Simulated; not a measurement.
# Effective band structure of Sr4Al7Zn (Al on 88 % of the Zn sites, one arrangement), part 2 of 3

How much of the parent's band structure survives the second element in Sr4Al7Zn (Al on 88 % of the Zn sites, one arrangement)?

DFT, PBEsol, plane-wave PAW, default files, scalar-relativistic.

So far: The starting structure; Relaxing the atoms.

The structure was built from a prototype and need not be the compound's stable phase.

### Step 3. Effective bands

The supercell folds the bands of 4 small cells together. Projecting each state on the small cell's wave vectors undoes that and gives the initial-state part of what angle-resolved photoemission maps, without matrix elements.

Input file input.yaml:

```yaml
crystal:
  lattice:
    - [-4.8043865575, 0.0, -7.8946445427]
    - [4.8043865575, 0.0, -7.8946445427]
    - [4.8043865575, -7.906002965, 0.0]
  atoms:
    - { symbol: Sr, position: [0.148104819, 0.9003545547, 0.2477502643] }
    - { symbol: Sr, position: [0.9016815314, 0.6494098784, 0.752271653] }
    - { symbol: Sr, position: [0.648104819, 0.4003545547, 0.2477502643] }
    - { symbol: Sr, position: [0.4016815314, 0.1494098784, 0.752271653] }
    - { symbol: Sr, position: [0.5985125611, 0.854377066, 0.2441354951] }
    - { symbol: Sr, position: [0.3498705044, 0.5958336299, 0.7540368744] }
    - { symbol: Sr, position: [0.0985125611, 0.354377066, 0.2441354951] }
    - { symbol: Sr, position: [0.8498705044, 0.0958336299, 0.7540368744] }
    - { symbol: Al, position: [0.4541887262, 0.8853237409, 0.5688649853] }
    - { symbol: Al, position: [0.2013712886, 0.6336464523, 0.0677248363] }
    - { symbol: Al, position: [0.9541887262, 0.3853237409, 0.5688649853] }
    - { symbol: Al, position: [0.7013712886, 0.1336464523, 0.0677248363] }
    - { symbol: Al, position: [0.3846771355, 0.4533842913, 0.4312928441] }
    - { symbol: Al, position: [0.1393595298, 0.203647122, 0.9357124078] }
    - { symbol: Al, position: [0.8846771355, 0.9533842913, 0.4312928441] }
    - { symbol: Al, position: [0.6393595298, 0.703647122, 0.9357124078] }
    - { symbol: Al, position: [0.2966792213, 0.8632347658, 0.9334444556] }
    - { symbol: Al, position: [0.0456828394, 0.6152746972, 0.4304081421] }
    - { symbol: Al, position: [0.7966792213, 0.3632347658, 0.9334444556] }
    - { symbol: Al, position: [0.5456828394, 0.1152746972, 0.4304081421] }
    - { symbol: Zn, position: [0.3648455815, 0.2997030417, 0.0651425398] }
    - { symbol: Al, position: [0.1150262619, 0.0458107597, 0.5692155021] }
    - { symbol: Zn, position: [0.8648455815, 0.7997030417, 0.0651425398] }
    - { symbol: Al, position: [0.6150262619, 0.5458107597, 0.5692155021] }
kpoints:
  mp_grid: { grid: [4, 4, 4] }
scf:
  occupations: { method: fermi_dirac, width: 0.05 }
  n_extra_bands: 29
hamiltonian:
  xc: pbesol
  pseudopotentials: { kind: paw }
output:
  forces: true
  stress: true
  efg: { contact_densities: true }
  dos:
    projected:
      site_lists:
        Sr: [0, 1, 2, 3, 4, 5, 6, 7]
        Al: [8, 9, 10, 11, 12, 13, 14, 15, 16, 17, 18, 19, 21, 23]
        Zn: [20, 22]
    de: 0.05
    e_range: [-30, 12]
    method: { smearing: { sigma: 0.1, scheme: gaussian } }
  eigenstates:
    kpoints:
      - [0.0, 0.0, 0.0]
      - [0.0, 0.0, -0.1]
      - [0.0, 0.0, -0.2]
      - [0.0, 0.0, -0.3]
      - [0.0, 0.0, -0.4]
      - [0.0, 0.0, -0.5]
      # [... 35 more points ...]
      - [0.2, 0.0, 0.4]
      - [0.1, 0.0, 0.45]
    e_range: [-9.0, 4.0]
    unfold: { supercell_matrix: [[-1, -2, -1], [-1, 0, 1], [-1, 1, 0]] }
  write_density: true
  write_potential: true
  elf: true
  volumetric_format: npy
```

On the command line:

```sh
$ dft run input.yaml --threads 4 --pin off --max-ram 12288MiB --backend cpu --events-out ev --progress --plain --runs-dir out
```

Numbers of over 12 decimals in the logs are rounded to 6 here.

What it wrote:

```text
[...]
Sr: output.efg is read without spin–orbit coupling, which moves field gradients at and beside such atoms by some per cent and up to a factor of two; PAW files take it under magnetization.noncollinear and magnetization.spin_orbit
[...]
Crystal: 24 atoms, lattice volume = 599.732 Å³
Basis set: ecut = 420 eV, 11785 PW (Γ), exchange–correlation on 128×128×128 points (8 copies of the dense FFT grid, shifted against one another)
Bands: 102, of which v1, the nominal top of the filled ones, is band 73 counted from 1 (72 counted from 0)
Symmetry: 4 space group operations
[...]
k-points: 24 of 64 (time reversal used)
[...]
SCF iter   1: F=—  HF=-41849.495286 eV  |F-HF|=—  |Δ(HF+E_count)|=         —  Δρ=2.39e-3  dr2=1.28e-1  ethr=1.77e-3  ⟨swp⟩=10.6  Hψ=14942  notcnv=0  defer=123
[...]
SCF iter   8: F=-41849.463501 eV  HF=-41849.463501 eV  |F-HF|=1.54e-8  |Δ(HF+E_count)|=   7.32e-8  Δρ=1.67e-6  dr2=3.30e-8  ethr=6.85e-11  ⟨swp⟩=21.1  Hψ=22420  notcnv=0
SCF 1 converged in 8 iterations: F = -41849.463501 eV  dr2 = 3.30e-8
[...]
NSCF: frozen V_eff on 43 k-points
SCF converged after 8 iterations
Free energy (F): -41849.463501 eV
[...]
Internal energy: -41849.422291 eV  (E = F + TS)
E sigma→0 (E₀):  -41849.442896 eV
Entropy (-TS):   -0.041211 eV (-1.717 meV/atom)
Fermi energy:    7.020422 eV
[...]
--- Forces (eV/Å), atoms counted from 1 ---
  atom   1  Sr    -0.00000000    -0.00077359    -0.01326919
  atom   2  Sr    -0.00000000     0.00717720    -0.00809403
  atom   3  Sr    -0.00000000    -0.00077359    -0.01326919
  atom   4  Sr    -0.00000000     0.00717720    -0.00809403
  atom   5  Sr     0.00000000     0.01153395     0.01706949
  atom   6  Sr     0.00000000    -0.00213827     0.01279440
  atom   7  Sr     0.00000000     0.01153395     0.01706949
  atom   8  Sr     0.00000000    -0.00213827     0.01279440
  atom   9  Al    -0.00000000    -0.00279647     0.01011599
  atom  10  Al    -0.00000000     0.00338803    -0.00130945
  atom  11  Al    -0.00000000    -0.00279647     0.01011599
  atom  12  Al    -0.00000000     0.00338803    -0.00130945
  atom  13  Al    -0.00000000    -0.00391201     0.00043332
  atom  14  Al    -0.00000000    -0.01391631    -0.00922852
  atom  15  Al    -0.00000000    -0.00391201     0.00043332
  atom  16  Al    -0.00000000    -0.01391631    -0.00922852
  atom  17  Al     0.00000000     0.00042311    -0.01043329
  atom  18  Al     0.00000000     0.01867907    -0.00422449
  atom  19  Al     0.00000000     0.00042311    -0.01043329
  atom  20  Al     0.00000000     0.01867907    -0.00422449
  atom  21  Zn     0.00000000    -0.01863039     0.01027121
  atom  22  Al     0.00000000     0.00096204    -0.00412819
  atom  23  Zn     0.00000000    -0.01863039     0.01027121
  atom  24  Al     0.00000000     0.00096204    -0.00412819
  max |Σ_I F_I| component: 7.28e-6 eV/Å
--- Stress (GPa, compression-positive) ---
       -2.162520      -0.000000      -0.000000
       -0.000000      -1.492615       0.159119
       -0.000000       0.159119      -1.221423
  P = ⅓ Tr σ = -1.6255 GPa (-16.255 kbar)
--- PAW observables at the nuclei: V_zz in 10²¹ V/m², potentials from the cell's mean, atoms counted from 1 ---
  atom   1  Sr V_zz =    +3.032122   η = 0.5161   by run symmetry: allowed
            electrostatic potential = -5507.578994 V   contact ρ = 400388.005093 e/Å³
  atom   2  Sr V_zz =    +3.526108   η = 0.4429   by run symmetry: allowed
            electrostatic potential = -5507.550183 V   contact ρ = 400388.770742 e/Å³
  atom   3  Sr V_zz =    +3.032122   η = 0.5161   by run symmetry: allowed
            electrostatic potential = -5507.578994 V   contact ρ = 400388.005093 e/Å³
  atom   4  Sr V_zz =    +3.526108   η = 0.4429   by run symmetry: allowed
            electrostatic potential = -5507.550183 V   contact ρ = 400388.770742 e/Å³
  atom   5  Sr V_zz =    +3.599280   η = 0.0283   by run symmetry: allowed
            electrostatic potential = -5507.569277 V   contact ρ = 400388.128515 e/Å³
  atom   6  Sr V_zz =    +3.448909   η = 0.6893   by run symmetry: allowed
            electrostatic potential = -5507.546524 V   contact ρ = 400388.770947 e/Å³
  atom   7  Sr V_zz =    +3.599280   η = 0.0283   by run symmetry: allowed
            electrostatic potential = -5507.569277 V   contact ρ = 400388.128515 e/Å³
  atom   8  Sr V_zz =    +3.448909   η = 0.6893   by run symmetry: allowed
            electrostatic potential = -5507.546524 V   contact ρ = 400388.770947 e/Å³
  atom   9  Al V_zz =    +0.694952   η = 0.7222   by run symmetry: allowed
            electrostatic potential = -1228.640103 V   contact ρ = 10045.423454 e/Å³
  atom  10  Al V_zz =    +0.913617   η = 0.1387   by run symmetry: allowed
            electrostatic potential = -1228.753127 V   contact ρ = 10045.775841 e/Å³
  atom  11  Al V_zz =    +0.694952   η = 0.7222   by run symmetry: allowed
            electrostatic potential = -1228.640103 V   contact ρ = 10045.423454 e/Å³
  atom  12  Al V_zz =    +0.913617   η = 0.1387   by run symmetry: allowed
            electrostatic potential = -1228.753127 V   contact ρ = 10045.775841 e/Å³
  atom  13  Al V_zz =    +0.561303   η = 0.8917   by run symmetry: allowed
            electrostatic potential = -1228.670487 V   contact ρ = 10045.359027 e/Å³
  atom  14  Al V_zz =    +0.685999   η = 0.8846   by run symmetry: allowed
            electrostatic potential = -1228.717364 V   contact ρ = 10045.707801 e/Å³
  atom  15  Al V_zz =    +0.561303   η = 0.8917   by run symmetry: allowed
            electrostatic potential = -1228.670487 V   contact ρ = 10045.359027 e/Å³
  atom  16  Al V_zz =    +0.685999   η = 0.8846   by run symmetry: allowed
            electrostatic potential = -1228.717364 V   contact ρ = 10045.707801 e/Å³
  atom  17  Al V_zz =    +0.726220   η = 0.7379   by run symmetry: allowed
            electrostatic potential = -1228.732120 V   contact ρ = 10045.439830 e/Å³
  atom  18  Al V_zz =    -0.599367   η = 0.9990   by run symmetry: allowed
            electrostatic potential = -1228.671368 V   contact ρ = 10045.512815 e/Å³
  atom  19  Al V_zz =    +0.726220   η = 0.7379   by run symmetry: allowed
            electrostatic potential = -1228.732120 V   contact ρ = 10045.439830 e/Å³
  atom  20  Al V_zz =    -0.599367   η = 0.9990   by run symmetry: allowed
            electrostatic potential = -1228.671368 V   contact ρ = 10045.512815 e/Å³
  atom  21  Zn V_zz =    +1.918778   η = 0.1498   by run symmetry: allowed
            electrostatic potential = -3941.505650 V   contact ρ = 166286.508240 e/Å³
  atom  22  Al V_zz =    +0.655648   η = 0.6053   by run symmetry: allowed
            electrostatic potential = -1228.625742 V   contact ρ = 10045.398068 e/Å³
  atom  23  Zn V_zz =    +1.918778   η = 0.1498   by run symmetry: allowed
            electrostatic potential = -3941.505650 V   contact ρ = 166286.508240 e/Å³
  atom  24  Al V_zz =    +0.655648   η = 0.6053   by run symmetry: allowed
            electrostatic potential = -1228.625742 V   contact ρ = 10045.398068 e/Å³
--- Band table (eV; the first three rows and the last of 24) ---
  k-point 0: bands = [... 69 lower, 6.1944, 6.5015, 6.6021, 7.4761, 7.5449, 7.5655, 7.7747, 7.8387, ... 25 higher]
  k-point 1: bands = [... 69 lower, 6.4831, 6.5062, 6.7333, 7.3240, 7.3574, 7.4127, 7.5719, 7.5980, ... 25 higher]
  k-point 2: bands = [... 69 lower, 6.4590, 6.6427, 6.7053, 6.7375, 7.0376, 7.1997, 7.2407, 7.5208, ... 25 higher]
  k-point 23: bands = [... 69 lower, 6.2487, 6.5835, 6.5841, 6.6334, 6.8928, 7.3121, 7.3556, 7.3963, ... 25 higher]
```

Wall time 2.9 min (4 threads of Arm Neoverse V2, shared host); peak memory 3 GiB.

Numbers from this step:

```yaml
pressure: -1.626 GPa
zero_of_energy: Fermi level
share_of_occupied_states_in_no_projected_shell: 0.0233 of the occupied states in the window
dos_at_the_fermi_level: 4.648 states/eV/cell
```

A(k,E), total over k along the path and E. Zero: Fermi level.

Values in eV⁻¹, 12 rows by 16 columns, each cell a mean:
```
0.6 1.1 2.5 3.0 2.8 2.3 2.0 1.0 0.4 1.3 2.2 2.7 1.4 1.0 1.9 1.6
2.8 1.6 1.5 3.9 3.1 2.1 2.0 3.3 3.5 3.1 3.4 3.9 3.6 3.2 2.0 2.0
2.3 3.0 3.9 2.7 1.2 1.0 1.0 1.7 1.9 1.6 1.8 3.4 2.7 1.7 1.4 0.7
1.2 1.8 1.4 1.0 1.6 0.8 0.3 0.6 0.7 0.8 2.0 0.3 0.7 0.7 1.1 1.7
2.0 2.2 1.3 0.9 0.6 1.6 2.8 2.3 2.5 2.7 1.5 1.6 1.7 2.2 1.9 1.3
1.8 1.0 0.8 0.6 1.2 1.3 1.0 1.5 1.4 1.4 0.5 0.3 1.2 1.3 1.1 1.6
0.8 0.1 0.5 1.0 1.1 1.2 0.5 1.1 1.3 0.6 0.7 0.9 1.0 1.6 1.2 1.0
0.6 0.8 0.2 0.1 0.2 0.3 2.0 1.1 0.3 0.5 0.5 0.1 0.3 0.4 0.9 0.2
0.7 1.1 1.6 1.3 1.8 1.9 0.4 0.4 0.8 0.9 1.0 1.2 0.9 0.7 0.9 1.7
0.3 0.3 0.9 1.7 1.2 1.0 0.5 0.3 0.3 0.4 1.1 1.7 1.0 0.3 0.4 1.2
2.3 2.9 2.6 2.2 2.2 2.2 2.8 2.5 2.3 2.9 2.6 2.2 2.2 2.6 2.9 2.2
0.8 0.2 0.1 0.1 0.1 0.1 0.1 0.5 0.8 0.2 0.1 0.1 0.5 0.5 0.1 0.1
```
Columns: k along the path (Å⁻¹) from 0 to 3.66 (not evenly spaced); rows upwards: E (eV) from -8.7 to 3.36.

Peaks of A(k,E) at the labelled points: for each region the eleven nearest the zero at most, each over 6 % of that point's highest, and the highest may be left out; weight and spread sum the levels within three half widths or 0.3 eV, so near peaks share levels. Peaks of the spectral function, the first 40 of 75 rows:

```
  point  weight on  E (eV)  A (1/eV)  weight near the peak  rms spread of levels (eV)
      Γ      total   -3.34     3.987                 1.001                      0.028
      Γ      total   -2.24      4.63                 1.972                      0.093
      Γ      total   -2.08     4.639                 1.972                      0.093
      Γ      total   -1.36     4.306                 1.172                      0.079
      Γ      total   -1.04     3.603                 0.829                      0.032
      Γ      total   -0.42     4.069                  0.98                          0
      Γ      total    0.46     4.047                 0.978                          0
      Γ      total    1.12     1.828                 1.237                      0.118
      Γ      total    1.38     6.172                 2.094                      0.111
      Γ      total    1.92     6.242                 2.096                      0.093
      Γ      total    2.32     3.894                  1.46                      0.124
      X      total    -6.3     4.044                 0.957                          0
      X      total   -5.78     3.974                 0.953                          0
      X      total   -5.14     4.029                 0.983                          0
      X      total   -3.12     3.964                 0.999                      0.027
      X      total   -1.58     3.329                 0.828                      0.033
      X      total   -0.82     4.066                 1.171                      0.078
      X      total    1.08     10.54                 3.763                      0.075
      X      total    1.66     4.601                 1.681                      0.167
      X      total    2.04     8.944                 3.141                      0.088
      X      total    2.64     4.308                 0.976                          0
      X      total    3.34     7.939                 1.945                      0.004
    F_0      total   -3.12     4.002                 0.987                          0
    F_0      total   -2.36     4.066                 0.981                          0
    F_0      total   -1.92     3.986                 0.986                      0.039
    F_0      total   -0.56     3.966                  0.96                          0
    F_0      total   -0.06     4.005                 0.977                          0
    F_0      total    1.22     4.026                 0.992                      0.032
    F_0      total    1.98     5.227                 2.036                       0.09
    F_0      total    2.14     5.856                 3.974                      0.168
    F_0      total    2.36     6.701                 2.908                      0.108
    F_0      total     2.7      4.49                  1.11                      0.091
SIGMA_0      total   -3.12     4.002                 0.987                          0
SIGMA_0      total   -2.36     4.066                 0.981                          0
SIGMA_0      total   -1.92     3.986                 0.986                      0.039
SIGMA_0      total   -0.56     3.966                  0.96                          0
SIGMA_0      total   -0.06     4.005                 0.977                          0
SIGMA_0      total    1.22     4.026                 0.992                      0.032
SIGMA_0      total    1.98     5.227                 2.036                       0.09
SIGMA_0      total    2.14     5.856                 3.974                      0.168
```

The DOS has structure finer than the step of the table below, so its rows give means over 1 eV, whole bins alone (the curve runs from -19.3 to 3.08 eV). Peaks (eV: height): total -17.3: 160, -6.9: 86.0; Al 3p -1.3: 14.8, -0.9: 13.5, 1.2: 8.27, 1.9: 8.31; Zn 3d -6.9: 80.2; Al 3s -7.0: 3.88, -5.6: 6.10, -5.1: 4.64, 2.1: 2.90; Sr 4d* -0.3: 1.97, 1.2: 5.23, 2.3: 7.03.

* holds the states left over by the projection beside any projected weight of its own, shared among the starred shells. The DOS by E, zero at the Fermi level; means over each step; 7 of 10 lines; values in states/eV/cell:

```
E (eV)  total   Al 3p    Zn 3d   Al 3s  Sr 4d*   Sr 5s    Zn 4s
   -18   6.53   0.164   5.4e-4  0.0299       0  0.0125  0.00441
   -17   41.5   0.717  0.00438   0.102       0  0.0577   0.0163
   -16      0       0        0       0       0       0        0
   -15      0       0        0       0       0       0        0
   -14      0       0        0       0       0       0        0
   -13      0       0        0       0       0       0        0
   -12      0       0        0       0       0       0        0
   -11      0       0        0       0       0       0        0
   -10      0       0        0       0       0       0        0
    -9      0       0        0       0       0       0        0
    -8  0.705  0.0498  0.00984   0.367  5.2e-4   0.243   0.0290
    -7   24.3    1.02     19.5    2.69  0.0224   0.844    0.204
    -6   6.35    1.82    0.226    3.40  0.0366   0.415    0.297
    -5   7.64    2.80    0.108    3.66  0.0954   0.272    0.554
    -4   5.34    2.56   0.0323    2.05  0.0896   0.184    0.331
    -3   6.77    4.20   0.0210    1.53   0.139   0.477    0.285
    -2   10.8    8.25   0.0220    1.05   0.340   0.724    0.167
    -1   15.2    12.3   0.0276   0.773    1.06   0.478    0.109
     0   9.06    5.73   0.0167   0.902    1.46   0.451    0.100
     1   15.2    6.79   0.0155    1.64    4.36    1.05    0.223
     2   16.6    6.07   0.0156    2.18    5.67   0.803    0.364
```

Sums over each group's atoms; a table of it gives point samples, which can step over narrow peaks. Table of DOS of the group by E, zero at the Fermi level; values in states/eV:

```csv
E (eV),Al: Al 3p,Zn: Zn 3d,Al: Al 3s,Sr: Sr 5s,Zn: Zn 4s,Sr: Sr 5p,Sr: Sr 4p
-18,0,0,0,0,0,0,0
-17,0.0448,7.4e-4,0.00424,0.00391,8.9e-4,0,9.25
-16,0,0,0,0,0,0,0
-15,0,0,0,0,0,0,0
-14,0,0,0,0,0,0,0
-13,0,0,0,0,0,0,0
-12,0,0,0,0,0,0,0
-11,0,0,0,0,0,0,0
-10,0,0,0,0,0,0,0
-9,0,0,0,0,0,0,0
-8,0.00985,0.00137,0.119,0.0894,0.0104,0.00135,0
-7,1.28,43.6,3.19,0.808,0.230,0.135,0
-6,1.48,0.163,2.79,0.362,0.180,0.124,0
-5,2.83,0.112,3.84,0.248,0.539,0.113,0
-4,2.31,0.0303,1.88,0.151,0.325,0.0551,0
-3,4.40,0.0188,1.27,0.594,0.255,0.0673,0
-2,8.78,0.0243,1.11,0.921,0.156,0.176,0
-1,11.9,0.0242,0.662,0.387,0.0911,0.195,0
0,3.47,0.0109,0.493,0.221,0.0484,0.0232,0
1,7.03,0.0147,1.38,0.916,0.177,0.0660,0
2,7.06,0.0181,2.67,0.957,0.408,0.0544,0
```

Simulated valence spectra by photon energy, shown to 13 eV, since a deeper line would dwarf them at some energies; the 100 % can be that line's tail at the edge; this run's widths, added to any smearing of the DOS itself: Gaussian 0.2 eV, Lorentzian 0.2 eV plus 0.05 an eV of depth. The intensity by binding energy, zero at the Fermi level; values in % of the maximum within 13 eV:

| binding energy (eV) | 21.2 eV | 60 eV | 100 eV | 1486.7 eV | 9251.7 eV |
| --- | --- | --- | --- | --- | --- |
| -1.0 | 1.39 | 0.331 | 0.252 | 0.513 | 2.41 |
| -0.5 | 2.93 | 0.512 | 0.368 | 0.703 | 3.23 |
| 0.0 | 18.7 | 1.89 | 1.21 | 2.18 | 9.52 |
| 0.5 | 52.3 | 5.62 | 3.45 | 5.49 | 22.9 |
| 1.0 | 41.6 | 6.54 | 3.96 | 5.48 | 23.3 |
| 1.5 | 31.4 | 6.54 | 3.95 | 5.61 | 28.1 |
| 2.0 | 21.1 | 5.30 | 3.26 | 5.28 | 32.0 |
| 2.5 | 14.5 | 4.10 | 2.60 | 4.89 | 31.7 |
| 3.0 | 12.3 | 3.84 | 2.51 | 5.14 | 34.0 |
| 3.5 | 11.4 | 3.77 | 2.56 | 5.79 | 37.1 |
| 4.0 | 10.8 | 3.89 | 2.76 | 6.16 | 38.1 |
| 4.5 | 12.5 | 4.85 | 3.56 | 7.81 | 47.4 |
| 5.0 | 15.0 | 6.34 | 4.87 | 10.2 | 58.2 |
| 5.5 | 17.1 | 8.59 | 7.05 | 12.9 | 65.5 |
| 6.0 | 18.7 | 12.9 | 11.9 | 16.2 | 54.0 |
| 6.5 | 41.7 | 38.5 | 37.8 | 40.5 | 63.7 |
| 7.0 | 96.3 | 96.2 | 96.2 | 96.3 | 97.4 |
| 7.5 | 28.1 | 26.5 | 26.2 | 28.1 | 46.3 |
| 8.0 | 8.89 | 8.18 | 8.01 | 9.31 | 20.1 |
| 8.5 | 4.11 | 3.83 | 3.74 | 4.73 | 11.7 |
| 9.0 | 2.40 | 2.25 | 2.17 | 3.17 | 9.67 |
| 9.5 | 1.58 | 1.51 | 1.43 | 2.51 | 9.26 |
| 10.0 | 1.13 | 1.10 | 1.03 | 2.22 | 9.57 |
| 10.5 | 0.851 | 0.864 | 0.782 | 2.13 | 10.4 |
| 11.0 | 0.666 | 0.717 | 0.627 | 2.18 | 11.6 |
| 11.5 | - | 0.627 | 0.525 | 2.33 | 13.2 |
| 12.0 | - | 0.576 | 0.459 | 2.61 | 15.5 |
| 12.5 | - | 0.558 | 0.419 | 3.02 | 18.6 |

Maxima picked by a test of local sharpness, so broad peaks and shoulders can be missing; peaks within 0.45 eV of a curve's cut are left out. Valence peaks, by row:

```csv
photon energy (eV),binding energy (eV),height (% of the maximum within 13 eV),main shell,its share (%)
21.2,6.95,100,Zn 3d,92.72
21.2,0.5,52.41,Sr 4d*,79.86
60,17.35,19.82,Sr 4p,97.99
60,6.95,100,Zn 3d,97.74
100,17.35,9.568,Sr 4p,97.19
100,6.95,100,Zn 3d,98.69
1487,17.35,212.4,Sr 4p,99.83
1487,6.95,100,Zn 3d,94.38
9252,17.35,1419,Sr 4p,99.86
9252,6.95,100,Zn 3d,54.97
9252,5.5,65.64,Al 3s,61.56
9252,1.95,32.32,Al 3s,36.95
```

(Continued in part 3 of 3.)

[Logs are printed without paths, hosts, clocks, repeated set-up lines and the standing remarks that a program may print on its own settings, such as how far it seeks lower states.]

[Hosts, paths, dates, database ids (printed as entryN), source tags and the programs' standing remarks are cut or masked in the printed files.]

[Maps of the electrostatic potential energy from the program leave out the sawtooth potential of an applied field or a dipole correction, so their vacuum need not be flat; work functions include it.]
